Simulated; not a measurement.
# Bi2Se3 quintuple layer monolayer in a perpendicular field

Aim: how the Bi2Se3 quintuple layer monolayer screens a field along its normal, and what the field does to its bands. A positive field points along +c.

Method: plane-wave DFT, PBE-D3(BJ), built-in PAW (set soft_1); PAW set soft_1, in the first sound run; inputs show where later runs differ.

**1. Set-up**

The cell holds 5 atoms: 3 Se and 2 Bi. Its edges and angles: a = 4.190 Å, b = 4.190 Å, c = 45.400 Å, α = 90.0°, β = 90.0°, γ = 120.0°. Vacuum lies along c.

**2. Relaxing the slab**

The starting cell is a guess, so the in-plane lattice and the atoms are relaxed first, with the slab cut off from its images along the normal.

input.yaml

```yaml
crystal:
  lattice:
    - [4.19, 0.0, 0.0]
    - [-2.095, 3.6286464419, 0.0]
    - [0.0, 0.0, 45.4000000022]
  atoms:
    - { symbol: Se, position: [0.3333333333, 0.6666666667, 0.4207048458] }
    - { symbol: Bi, position: [0.6666666667, 0.3333333333, 0.4570484581] }
    - { symbol: Se, position: [0.0, 0.0, 0.5] }
    - { symbol: Bi, position: [0.3333333333, 0.6666666667, 0.5429515419] }
    - { symbol: Se, position: [0.6666666667, 0.3333333333, 0.5792951542] }
  periodic: [true, true, false]
kpoints:
  mp_grid: { grid: [12, 12, 1] }
hamiltonian:
  xc: pbe
  dispersion: d3bj
  pseudopotentials: { kind: paw, paw: { folder: soft_1 } }
scf:
  occupations: { method: fermi_dirac, width: 0.05 }
  convergence: { dr2_threshold: 1.0e-09 }
relax:
  f_tol: 0.004
  max_steps: 90
  cell: {}
output:
  write_potential: true
  write_density: true
  volumetric_format: npy
```

Command:

```console
> dft run input.yaml --threads 4 --pin off --max-ram 6144MiB --backend cpu --events-out ev --progress --plain --runs-dir out
```

Numbers of over 12 decimals in the logs are rounded to 6 here.

What it wrote:

```text
Warning: relax.cell: scf.convergence.dr2_threshold = 1e-9 eV is looser than the 1.69010275792e-10 eV advised for a relaxation that steers and ends on the stress (1e-10 eV for each atom of the cell: 5, times the square of relax.cell.stress_2d_tol = 0.05 N/m over 17.2 Å (the atoms' height at the walk's start and 5 Å past either face), 2.907e-2 GPa, over a crystal's default 0.05). What an SCF threshold leaves in a stress goes as its square root, and in the free energy as the threshold itself, and one threshold admits the most on a small cell: [figures from the program's tests cut] Set scf.convergence.dr2_threshold to 1.69010275792e-10 eV or tighter. [rest of the remark cut]
Engine: dft, aarch64-unknown-linux-gnu
Pseudopotentials: kind: paw
Pseudopotential: Se, paw, valence charge 16, recommended cutoff 420 eV (normal), soft_1/Se.paw
Pseudopotential: Bi, paw, valence charge 15, recommended cutoff 420 eV (normal), soft_1/Bi.paw
Functional definition: PBE
  parameter kappa = 0.804
  parameter beta = 0.066725
  exchange = pbe_x(kappa = kappa, mu = beta*pi^2/3)
  correlation = pbe_c(beta = beta)
Crystal: 5 atoms, lattice volume = 690.263 Å³
Basis set: ecut = 420 eV, 13285 PW (Γ), exchange–correlation on 60×60×640 points (8 copies of the dense FFT grid, shifted against one another)
Bands: 47, of which v1, the nominal top of the filled ones, is band 39 counted from 1 (38 counted from 0)
Symmetry: 12 space group operations
Space group: P-3m1 (ITA 164), of the structure as read, at distance tolerance 8.8e-5 Å
k-points: 19 of 144
Non-local potential: Se, projectors of the file, l = 0: 2, l = 1: 2, l = 2: 3, l = 3: 1
Non-local potential: Bi, projectors of the file, l = 0: 2, l = 1: 2, l = 2: 2, l = 3: 1
PAW form: soft (Blöchl's): semilocal exchange-correlation on the pseudo side does not see the compensation charge
PAW one-centre angular grid: Se, 590 points (default); XC on 64 Gauss nodes
PAW one-centre angular grid: Bi, 590 points (default); XC on 64 Gauss nodes
Initial density: superposition of atomic densities (neutral atoms: chi_scale 0, normalization atom)
Initial wavefunctions: pseudopotential atomic-orbital guess
Functional: x = pbe(κ = 0.804, μ = 0.219515), c = pbe(β = 0.066725)
SCF iter   1: F=—  HF=-41210.117335 eV  |F-HF|=—  |Δ(HF+E_count)|=         —  Δρ=1.48e-2  dr2=4.61e0  ethr=3.10e-3  ⟨swp⟩=17.1  Hψ=5186  notcnv=0  defer=3
preconditioner: auto → Resta (q_TF=auto, 1.897 Å⁻¹)  ε∞=1.7  [insulator: Δε(μ)=1.517 eV  Ē_g=9.237 eV  σ=0.050 eV  W_gap=1.00  n_scr=92 (ndim 8)  ℏωp=7.5 eV  f_vac=0.762  D(μ)=0.00/eV (n_scr^D=0)  ε∞_Penn≈1.7  vacuum switching on, ρ_ref=6.2e-3 e/Å³]
SCF iter   2: F=—  HF=-41209.919261 eV  |F-HF|=—  |Δ(HF+E_count)|=   1.98e-1  Δρ=1.16e-2  dr2=7.86e0  ethr=3.10e-3  ⟨swp⟩=4.6  Hψ=1834  notcnv=0  defer=28
SCF iter   3: F=—  HF=-41209.293467 eV  |F-HF|=—  |Δ(HF+E_count)|=   6.26e-1  Δρ=5.97e-3  dr2=1.24e0  ethr=3.10e-3  ⟨swp⟩=4.2  Hψ=1579  notcnv=0  defer=27
SCF iter   4: F=—  HF=-41209.162923 eV  |F-HF|=—  |Δ(HF+E_count)|=   1.31e-1  Δρ=2.91e-3  dr2=1.22e-1  ethr=1.59e-3  ⟨swp⟩=2.7  Hψ=1254  notcnv=0  defer=31
SCF iter   5: F=—  HF=-41209.154755 eV  |F-HF|=—  |Δ(HF+E_count)|=   8.17e-3  Δρ=6.32e-4  dr2=5.32e-3  ethr=1.56e-4  ⟨swp⟩=3.1  Hψ=1355  notcnv=0  defer=31
SCF iter   6: F=—  HF=-41209.154444 eV  |F-HF|=—  |Δ(HF+E_count)|=   3.12e-4  Δρ=1.44e-4  dr2=2.09e-4  ethr=6.83e-6  ⟨swp⟩=2.8  Hψ=1397  notcnv=0  defer=31
SCF iter   7: F=—  HF=-41209.154527 eV  |F-HF|=—  |Δ(HF+E_count)|=   8.29e-5  Δρ=5.13e-5  dr2=1.30e-5  ethr=2.68e-7  ⟨swp⟩=3.0  Hψ=1716  notcnv=0  defer=31
SCF iter   8: F=—  HF=-41209.154528 eV  |F-HF|=—  |Δ(HF+E_count)|=   1.40e-6  Δρ=3.27e-5  dr2=2.00e-5  ethr=1.67e-8  ⟨swp⟩=3.0  Hψ=1890  notcnv=0  defer=31
SCF iter   9: F=—  HF=-41209.154523 eV  |F-HF|=—  |Δ(HF+E_count)|=   4.92e-6  Δρ=1.08e-5  dr2=6.99e-7  ethr=1.67e-8  ⟨swp⟩=2.1  Hψ=1622  notcnv=0  defer=31
SCF iter  10: F=—  HF=-41209.154338 eV  |F-HF|=—  |Δ(HF+E_count)|=   1.85e-4  Δρ=1.93e-6  dr2=6.34e-8  ethr=8.96e-10  ⟨swp⟩=3.0  Hψ=1882  notcnv=0  defer=31
SCF iter  11: F=—  HF=-41209.154338 eV  |F-HF|=—  |Δ(HF+E_count)|=   5.85e-9  Δρ=1.27e-6  dr2=1.43e-8  ethr=8.13e-11  ⟨swp⟩=4.0  Hψ=2167  notcnv=0  defer=31
SCF iter  12: F=-41209.154338 eV  HF=-41209.154338 eV  |F-HF|=2.69e-10  |Δ(HF+E_count)|=   1.09e-9  Δρ=2.46e-7  dr2=7.32e-10  ethr=1.28e-12  ⟨swp⟩=11.2  Hψ=7412  notcnv=0
SCF 1 converged in 12 iterations: F = -41209.154338 eV  dr2 = 7.32e-10
  greatest PAW one-centre occupation: 1.000 electrons in one spin orbital (limit 2), on the Se atom at site 4 (counted from 0), in its partial waves of l = 2
relax step   1: F+E_penalty+E_count = -41209.15433795 eV  Δ(F+E_penalty+E_count) = +0.000e0 eV  max|allowed force component| = 6.573e-1 eV/Å  Δτ_max = 0.0000 Å  P = -2.983 N/m  Ω = 690.263 Å³  fix = [c, alpha, beta]  reactions: c -0.000 N/m  (12 SCF iters, accepted)
Crystal: 5 atoms, lattice volume = 677.652 Å³
Basis set: ecut = 420 eV, 13069 PW (Γ), exchange–correlation on 60×60×640 points (8 copies of the dense FFT grid, shifted against one another)
Initial density: handed on by an earlier stage of this run
Initial wavefunctions: those handed on with the density
iter 1 solved again at ethr=1.09e-4 eV; its pass at ethr=3.10e-3 eV (dr2=8.51e-2 eV) is discarded
SCF iter   1: F=—  HF=-41209.212856 eV  |F-HF|=—  |Δ(HF+E_count)|=         —  Δρ=2.40e-3  dr2=8.67e-2  ethr=1.09e-4  ⟨swp⟩=3.6  Hψ=5163  notcnv=0
preconditioner: auto → Resta (q_TF=auto, 1.903 Å⁻¹)  ε∞=1.7  [insulator: Δε(μ)=0.762 eV  Ē_g=9.351 eV  σ=0.050 eV  W_gap=1.00  n_scr=92 (ndim 8)  ℏωp=7.5 eV  f_vac=0.773  D(μ)=0.00/eV (n_scr^D=0)  ε∞_Penn≈1.7  vacuum switching on, ρ_ref=6.3e-3 e/Å³]
SCF iter   2: F=—  HF=-41209.216618 eV  |F-HF|=—  |Δ(HF+E_count)|=   3.76e-3  Δρ=1.82e-3  dr2=1.43e-1  ethr=1.09e-4  ⟨swp⟩=4.8  Hψ=1749  notcnv=0
SCF iter   3: F=—  HF=-41209.200791 eV  |F-HF|=—  |Δ(HF+E_count)|=   1.58e-2  Δρ=1.05e-3  dr2=1.22e-2  ethr=1.09e-4  ⟨swp⟩=4.1  Hψ=1392  notcnv=0  defer=1
SCF iter   4: F=—  HF=-41209.199531 eV  |F-HF|=—  |Δ(HF+E_count)|=   1.26e-3  Δρ=3.29e-4  dr2=6.31e-4  ethr=1.56e-5  ⟨swp⟩=2.6  Hψ=1411  notcnv=0  defer=3
SCF iter   5: F=—  HF=-41209.199630 eV  |F-HF|=—  |Δ(HF+E_count)|=   9.87e-5  Δρ=1.06e-4  dr2=3.59e-5  ethr=8.09e-7  ⟨swp⟩=2.9  Hψ=1555  notcnv=0  defer=3
SCF iter   6: F=—  HF=-41209.199662 eV  |F-HF|=—  |Δ(HF+E_count)|=   3.25e-5  Δρ=2.16e-5  dr2=3.39e-6  ethr=4.60e-8  ⟨swp⟩=3.6  Hψ=1897  notcnv=0  defer=3
SCF iter   7: F=—  HF=-41209.199476 eV  |F-HF|=—  |Δ(HF+E_count)|=   1.86e-4  Δρ=4.70e-6  dr2=1.60e-7  ethr=4.34e-9  ⟨swp⟩=2.9  Hψ=1731  notcnv=0  defer=3
[...]
SCF iter   2: F=—  HF=-41209.255316 eV  |F-HF|=—  |Δ(HF+E_count)|=   2.04e-3  Δρ=1.08e-3  dr2=5.34e-2  ethr=3.26e-5  ⟨swp⟩=4.2  Hψ=1590  notcnv=0
SCF iter   3: F=—  HF=-41209.249608 eV  |F-HF|=—  |Δ(HF+E_count)|=   5.71e-3  Δρ=5.46e-4  dr2=2.14e-3  ethr=3.26e-5  ⟨swp⟩=3.0  Hψ=1292  notcnv=0
SCF iter   4: F=—  HF=-41209.249389 eV  |F-HF|=—  |Δ(HF+E_count)|=   2.19e-4  Δρ=1.34e-4  dr2=8.37e-5  ethr=2.75e-6  ⟨swp⟩=3.2  Hψ=1489  notcnv=0
SCF iter   5: F=—  HF=-41209.249412 eV  |F-HF|=—  |Δ(HF+E_count)|=   2.30e-5  Δρ=5.36e-5  dr2=1.10e-5  ethr=1.07e-7  ⟨swp⟩=3.6  Hψ=2022  notcnv=0
SCF iter   6: F=—  HF=-41209.249413 eV  |F-HF|=—  |Δ(HF+E_count)|=   5.85e-7  Δρ=1.11e-5  dr2=7.89e-7  ethr=1.42e-8  ⟨swp⟩=2.8  Hψ=1326  notcnv=0
SCF iter   7: F=—  HF=-41209.249227 eV  |F-HF|=—  |Δ(HF+E_count)|=   1.86e-4  Δρ=3.05e-6  dr2=7.31e-8  ethr=1.01e-9  ⟨swp⟩=3.1  Hψ=1675  notcnv=0
SCF iter   8: F=—  HF=-41209.249227 eV  |F-HF|=—  |Δ(HF+E_count)|=   4.55e-8  Δρ=1.23e-6  dr2=8.17e-9  ethr=9.38e-11  ⟨swp⟩=3.1  Hψ=1724  notcnv=0
SCF iter   9: F=-41209.249227 eV  HF=-41209.249227 eV  |F-HF|=7.64e-10  |Δ(HF+E_count)|=   2.82e-8  Δρ=2.55e-7  dr2=4.51e-10  ethr=1.28e-12  ⟨swp⟩=12.3  Hψ=6488  notcnv=0
SCF 3 converged in 9 iterations: F = -41209.249227 eV  dr2 = 4.51e-10
relax step   3: F+E_penalty+E_count = -41209.24922742 eV  Δ(F+E_penalty+E_count) = -4.975e-2 eV  max|allowed force component| = 8.951e-3 eV/Å  Δτ_max = 0.0974 Å  P = -0.456 N/m  Ω = 675.419 Å³  energy of the carried Pulay correction = +2.003e-4 eV  fix = [c, alpha, beta]  reactions: c -0.000 N/m  (9 SCF iters, accepted)
[...]
relax step   4: F+E_penalty+E_count = -41209.25105844 eV  Δ(F+E_penalty+E_count) = -1.831e-3 eV  max|allowed force component| = 6.886e-3 eV/Å  Δτ_max = 0.0113 Å  P = -0.154 N/m  Ω = 670.782 Å³  energy of the carried Pulay correction = +2.637e-4 eV  fix = [c, alpha, beta]  reactions: c -0.000 N/m  (7 SCF iters, accepted)
[...]
relax step   5: F+E_penalty+E_count = -41209.25127873 eV  Δ(F+E_penalty+E_count) = -2.203e-4 eV  max|allowed force component| = 1.118e-3 eV/Å  Δτ_max = 0.0033 Å  P = -0.009 N/m  Ω = 668.877 Å³  energy of the carried Pulay correction = +2.899e-4 eV  fix = [c, alpha, beta]  reactions: c -0.000 N/m  (7 SCF iters, accepted)
Initial wavefunctions: pseudopotential atomic-orbital guess (no wavefunctions were taken with the density)
iter 1 solved again at ethr=7.35e-7 eV; its pass at ethr=3.10e-3 eV (dr2=5.73e-4 eV) is discarded
SCF iter   1: F=—  HF=-41209.250919 eV  |F-HF|=—  |Δ(HF+E_count)|=         —  Δρ=9.81e-6  dr2=1.47e-7  ethr=7.35e-7  ⟨swp⟩=5.5  Hψ=8746  notcnv=0
eigensolver tolerance schedule: the retry pair's looser diagonalisation over-reported the residual by 3896.25 of it (diagonalisation noise at 12.19 of the residual, at the tolerance the schedule requests for it); recorded, not acted on — ethr = c·dr2/N_el stays at c = 1.0e-1
SCF iter   2: F=—  HF=-41209.250981 eV  |F-HF|=—  |Δ(HF+E_count)|=   6.25e-5  Δρ=5.08e-6  dr2=4.97e-8  ethr=1.89e-10  ⟨swp⟩=5.2  Hψ=2966  notcnv=0
SCF iter   3: F=—  HF=-41209.250981 eV  |F-HF|=—  |Δ(HF+E_count)|=   3.50e-8  Δρ=1.72e-6  dr2=3.22e-8  ethr=6.38e-11  ⟨swp⟩=2.9  Hψ=1752  notcnv=0
SCF iter   4: F=—  HF=-41209.250981 eV  |F-HF|=—  |Δ(HF+E_count)|=   1.52e-9  Δρ=9.05e-7  dr2=2.74e-8  ethr=4.12e-11  ⟨swp⟩=2.7  Hψ=1159  notcnv=0
SCF iter   5: F=—  HF=-41209.250981 eV  |F-HF|=—  |Δ(HF+E_count)|=   3.03e-9  Δρ=4.96e-7  dr2=1.16e-9  ethr=3.51e-11  ⟨swp⟩=2.1  Hψ=1138  notcnv=0
SCF iter   6: F=-41209.250981 eV  HF=-41209.250981 eV  |F-HF|=3.42e-10  |Δ(HF+E_count)|=  1.67e-10  Δρ=1.29e-7  dr2=5.69e-11  ethr=1.28e-12  ⟨swp⟩=16.2  Hψ=6921  notcnv=0
SCF 6 converged in 6 iterations: F = -41209.250981 eV  dr2 = 5.69e-11
relax step   6: F+E_penalty+E_count = -41209.25098141 eV  Δ(F+E_penalty+E_count) = +2.973e-4 eV  max|allowed force component| = 1.093e-3 eV/Å  Δτ_max = 0.0000 Å  P = -0.008 N/m  Ω = 668.877 Å³  fix = [c, alpha, beta]  reactions: c -0.000 N/m  stress off target by 8.49e-3 N/m on what of the cell is left free  SCF on the basis re-selected at this cell (its energy is not comparable with the rows above)  (6 SCF iters)
basis re-selected at this cell: Δ(F+E_penalty+E_count) = +2.973e-4 eV, ΔP = +0.000 N/m vs the last step (what re-selecting the basis moved, of the pressure what is left beyond the Pulay correction that the steps carried, after the strain that the cell walked since its last selection, with what the two solves' SCF thresholds leave and, on support functions, any second-order correction that the steps lacked; it is no m [...]
WARN: The output density's exchange-correlation potential varies sharply where the density is thin. Do not read a vacuum level from v_tot or v_xc, or from such a field of the output density. On a cell that repeats whose density bears no net charge and no dipole along the vacuum's axis use v_es (v_loc + v_h of the components); under efield.dipole_correction with no amplitude use v_es + v_field, which holds any externa [...]
SCF converged after 6 iterations
Free energy (F): -41209.250981 eV
Harris-Foulkes:  -41209.250981 eV  (|F-HF|=3.42e-10)
Internal energy: -41209.250976 eV  (E = F + TS)
E sigma→0 (E₀):  -41209.250979 eV
Entropy (-TS):   -0.000006 eV (-0.001 meV/atom)
Fermi energy:    -5.391606 eV
--- Per-component energies (eV) ---
  E_band       = -2462.422213
  E_kinetic    = 834.812175
  E_local      = -323103.981241  (includes V_loc(G=0)·N_el)
  E_nonlocal   = -245.039247
  E_hartree    = 160866.959757
  E_xc         = -560.137077
  E_vxc        = -534.718015  (∫ρ·V_xc dr)
  E_paw        = -27712.533882  (= ΣΔE_a)
  E_vpaw       = -1147.414138  (= ΣTr[D̂ρ^β])
  E_aug_tail   = -0.000733  (compensation charges beyond the density's cutoff)
  E_ewald      = 148712.263118
  E_disp       = -1.593846  (pairwise vdW)
  E_smearing   = -0.000006  (= −TS)
  E_closure    = 0.000000  (closes the sum)
  Σ components = -41209.250981   (vs F -41209.250981, Δ=0.00e0)
--- Forces (eV/Å), atoms counted from 1 ---
  atom   1  Se     0.00000000     0.00000000     0.00016859
  atom   2  Bi     0.00000000    -0.00000000    -0.00109345
  atom   3  Se    -0.00000000     0.00000000     0.00000000
  atom   4  Bi     0.00000000     0.00000000     0.00109345
  atom   5  Se     0.00000000    -0.00000000    -0.00016859
  max |Σ_I F_I| component: 2.31e-18 eV/Å
--- 2D stress c σ (N/m, compression-positive) ---
       -0.008491      -0.000000      -0.000000
       -0.000000      -0.008491      -0.000000
       -0.000000      -0.000000      -0.000000
  P = ½ c Tr σ = -0.0085 N/m
--- Band table (eV; the first three rows and the last of 19) ---
  k-point 0: bands = [... 35 lower, -6.6857, -6.5798, -6.5798, -6.3046, -4.9985, -3.7491, -3.7491, -3.2426, ... 4 higher]
  k-point 1: bands = [... 35 lower, -7.0252, -6.5444, -6.3485, -6.0006, -4.5636, -3.9948, -3.6366, -3.0263, ... 4 higher]
  k-point 2: bands = [... 35 lower, -7.2414, -6.5336, -6.2775, -6.0119, -4.2717, -3.4771, -3.3962, -3.0639, ... 4 higher]
  k-point 18: bands = [... 35 lower, -8.2294, -7.2683, -6.3484, -6.3484, -3.6353, -2.8340, -2.8340, -1.5754, ... 4 higher]
  the weakly bound empty levels are not read free of the cell's end (no_gap_told)
--- Relaxed structure (5 steps of the walk, 5 accepted, 1 SCFs on fresh bases) ---
  F+E_penalty+E_count = -41209.25098141 eV   max|allowed force component| = 1.093e-3 eV/Å   (the final SCF, on the basis selected at the relaxed cell)
  cell:  # Å, volume = 668.8775 Å³
    - [4.124583, 0, 0]
    - [-2.062291, 3.571994, 0]
    - [0, 0, 45.4000000022]
  atoms:
    - { symbol: Se, position: [0.333333, 0.666667, 0.422534] }
    - { symbol: Bi, position: [0.666667, 0.333333, 0.457321] }
    - { symbol: Se, position: [0, 0, 0.5] }
    - { symbol: Bi, position: [0.333333, 0.666667, 0.542679] }
    - { symbol: Se, position: [0.666667, 0.333333, 0.577466] }
```

It took 58 s on 4 threads of Arm Neoverse V1, shared host; peak memory 1.4 GiB.

Relaxation path:

| step | energy less that of the first step (eV) | largest force component (eV/Å) | volume (Å³) |
| --- | --- | --- | --- |
| 1 | 0.0000 | 0.6573 | 690.26 |
| 2 | -0.0451 | 0.5688 | 677.65 |
| 3 | -0.0949 | 0.0090 | 675.42 |
| 4 | -0.0967 | 0.0069 | 670.78 |
| 5 | -0.0969 | 0.0011 | 668.88 |
| 6* | -0.0966 | 0.0011 | 668.88 |

Relaxation steps marked * repeat the geometry before them on a plane-wave basis chosen anew for their cell, so energy and pressure can jump there.

Forces are held to the 12 operations that the run works with; a distortion that breaks them can't arise in this run.

| cell as run | before | after | change |
| --- | --- | --- | --- |
| a (Å) | 4.190 | 4.125 | -1.6 % |
| b (Å) | 4.190 | 4.125 | -1.6 % |

The atoms that moved most (Å, along periodic axes as changes of fractional coordinates times the final cell, across vacuum about the mean position):

| atom | dx | dy | dz | length |
| --- | --- | --- | --- | --- |
| Se1 | 0.000 | 0.000 | 0.083 | 0.083 |
| Se5 | 0.000 | 0.000 | -0.083 | 0.083 |
| Bi4 | 0.000 | 0.000 | -0.012 | 0.012 |
| Bi2 | 0.000 | 0.000 | 0.012 | 0.012 |

Final coordinates:

```xyz
5
Lattice="4.1246 0.0000 0.0000 -2.0623 3.5720 0.0000 0.0000 0.0000 45.4000" Properties=species:S:1:pos:R:3
Se    0.0000    2.3813   19.1831
Bi    2.0623    1.1907   20.7624
Se    0.0000    0.0000   22.7000
Bi    0.0000    2.3813   24.6376
Se    2.0623    1.1907   26.2169
```

The lattice constant a goes from 4.190 to 4.125 Å.

(Continued in part 2 of 4.)

[Logs are printed without paths, hosts, clocks, repeated set-up lines and the standing remarks that a program may print on its own settings, such as how far it seeks lower states.]

[Hosts, paths, dates, database ids (printed as entryN), source tags and the programs' standing remarks are cut or masked in the printed files.]

[Maps of the electrostatic potential energy from the program leave out the sawtooth potential of an applied field or a dipole correction, so their vacuum need not be flat; planar profiles and work functions include it.]
